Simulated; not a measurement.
Entries from a set of simulations; values are calculated unless marked as measured.

### 1T-SbSI monolayer in a perpendicular field

The cell holds 3 atoms: 1 I, 1 Sb and 1 S. Cell: a = 4.025 Å, b = 4.025 Å, c = 21.480 Å, α = 90.0°, β = 90.0°, γ = 120.0°. Vacuum lies along c.

```
I Sb S
1.0
     4.02508    0.00000    0.00000
    -2.01254    3.48583    0.00000
     0.00000    0.00000   21.47964
I Sb S
1 1 1
Direct
  0.66667 0.33333 0.41900
  0.00000 0.00000 0.51898
  0.33333 0.66667 0.58100
```

```yaml
method: plane-wave DFT, PBE-D3(BJ), built-in PAW (set soft_1); PAW set soft_1 (and 5 further levels or steps)
program: unnamed code
settings_of_one_run: cutoff 420 eV, 12×12×1 k-mesh, smearing width 0.02585 eV, 1 layers, stack 1T-SbSI monolayer, PAW set soft 1
cost: 13 runs, 4.1 min in all on 4 threads of Arm Neoverse V1, shared host (the runs of this entry)
notes: The program’s warnings: xc potential rough in thin density. Semilocal functionals give gaps that are too small, and excitons are not included. The field series itself is without spin-orbit coupling.
gap_without_field: 1.60 eV
ionisation_energy_upper_face: 6.01 eV
electron_affinity_upper_face: 4.42 eV
step_between_the_vacuum_levels: 0.423 eV
equivalent_conductor_thickness_atoms_held: 5.51 Å
equivalent_conductor_thickness_atoms_relaxed: 5.62 Å
largest_split_over_2k_that_stays_linear_in_k_at_0_v_a: 1.56 eV Å
largest_split_over_2k_that_stays_linear_in_k_at_0p3_v_a: 1.51 eV Å
```

The induced dipole equals that of a perfect conductor 5.51 Å thick, while the outer atoms lie 3.48 Å apart; an out-of-plane ε follows only once a thickness t is chosen, by 1 − 1/ε = 5.51 Å / t. The two faces differ: the vacuum level above lies 0.42 eV higher than the one below.

[Logs are printed without paths, hosts, clocks, repeated set-up lines and the standing remarks that a program may print on its own settings, such as how far it seeks lower states.]

[Hosts, paths, dates, database ids (printed as entryN), source tags and the programs' standing remarks are cut or masked in the printed files.]

[Maps of the electrostatic potential energy from the program leave out the sawtooth potential of an applied field or a dipole correction, so their vacuum need not be flat; planar profiles and work functions include it.]
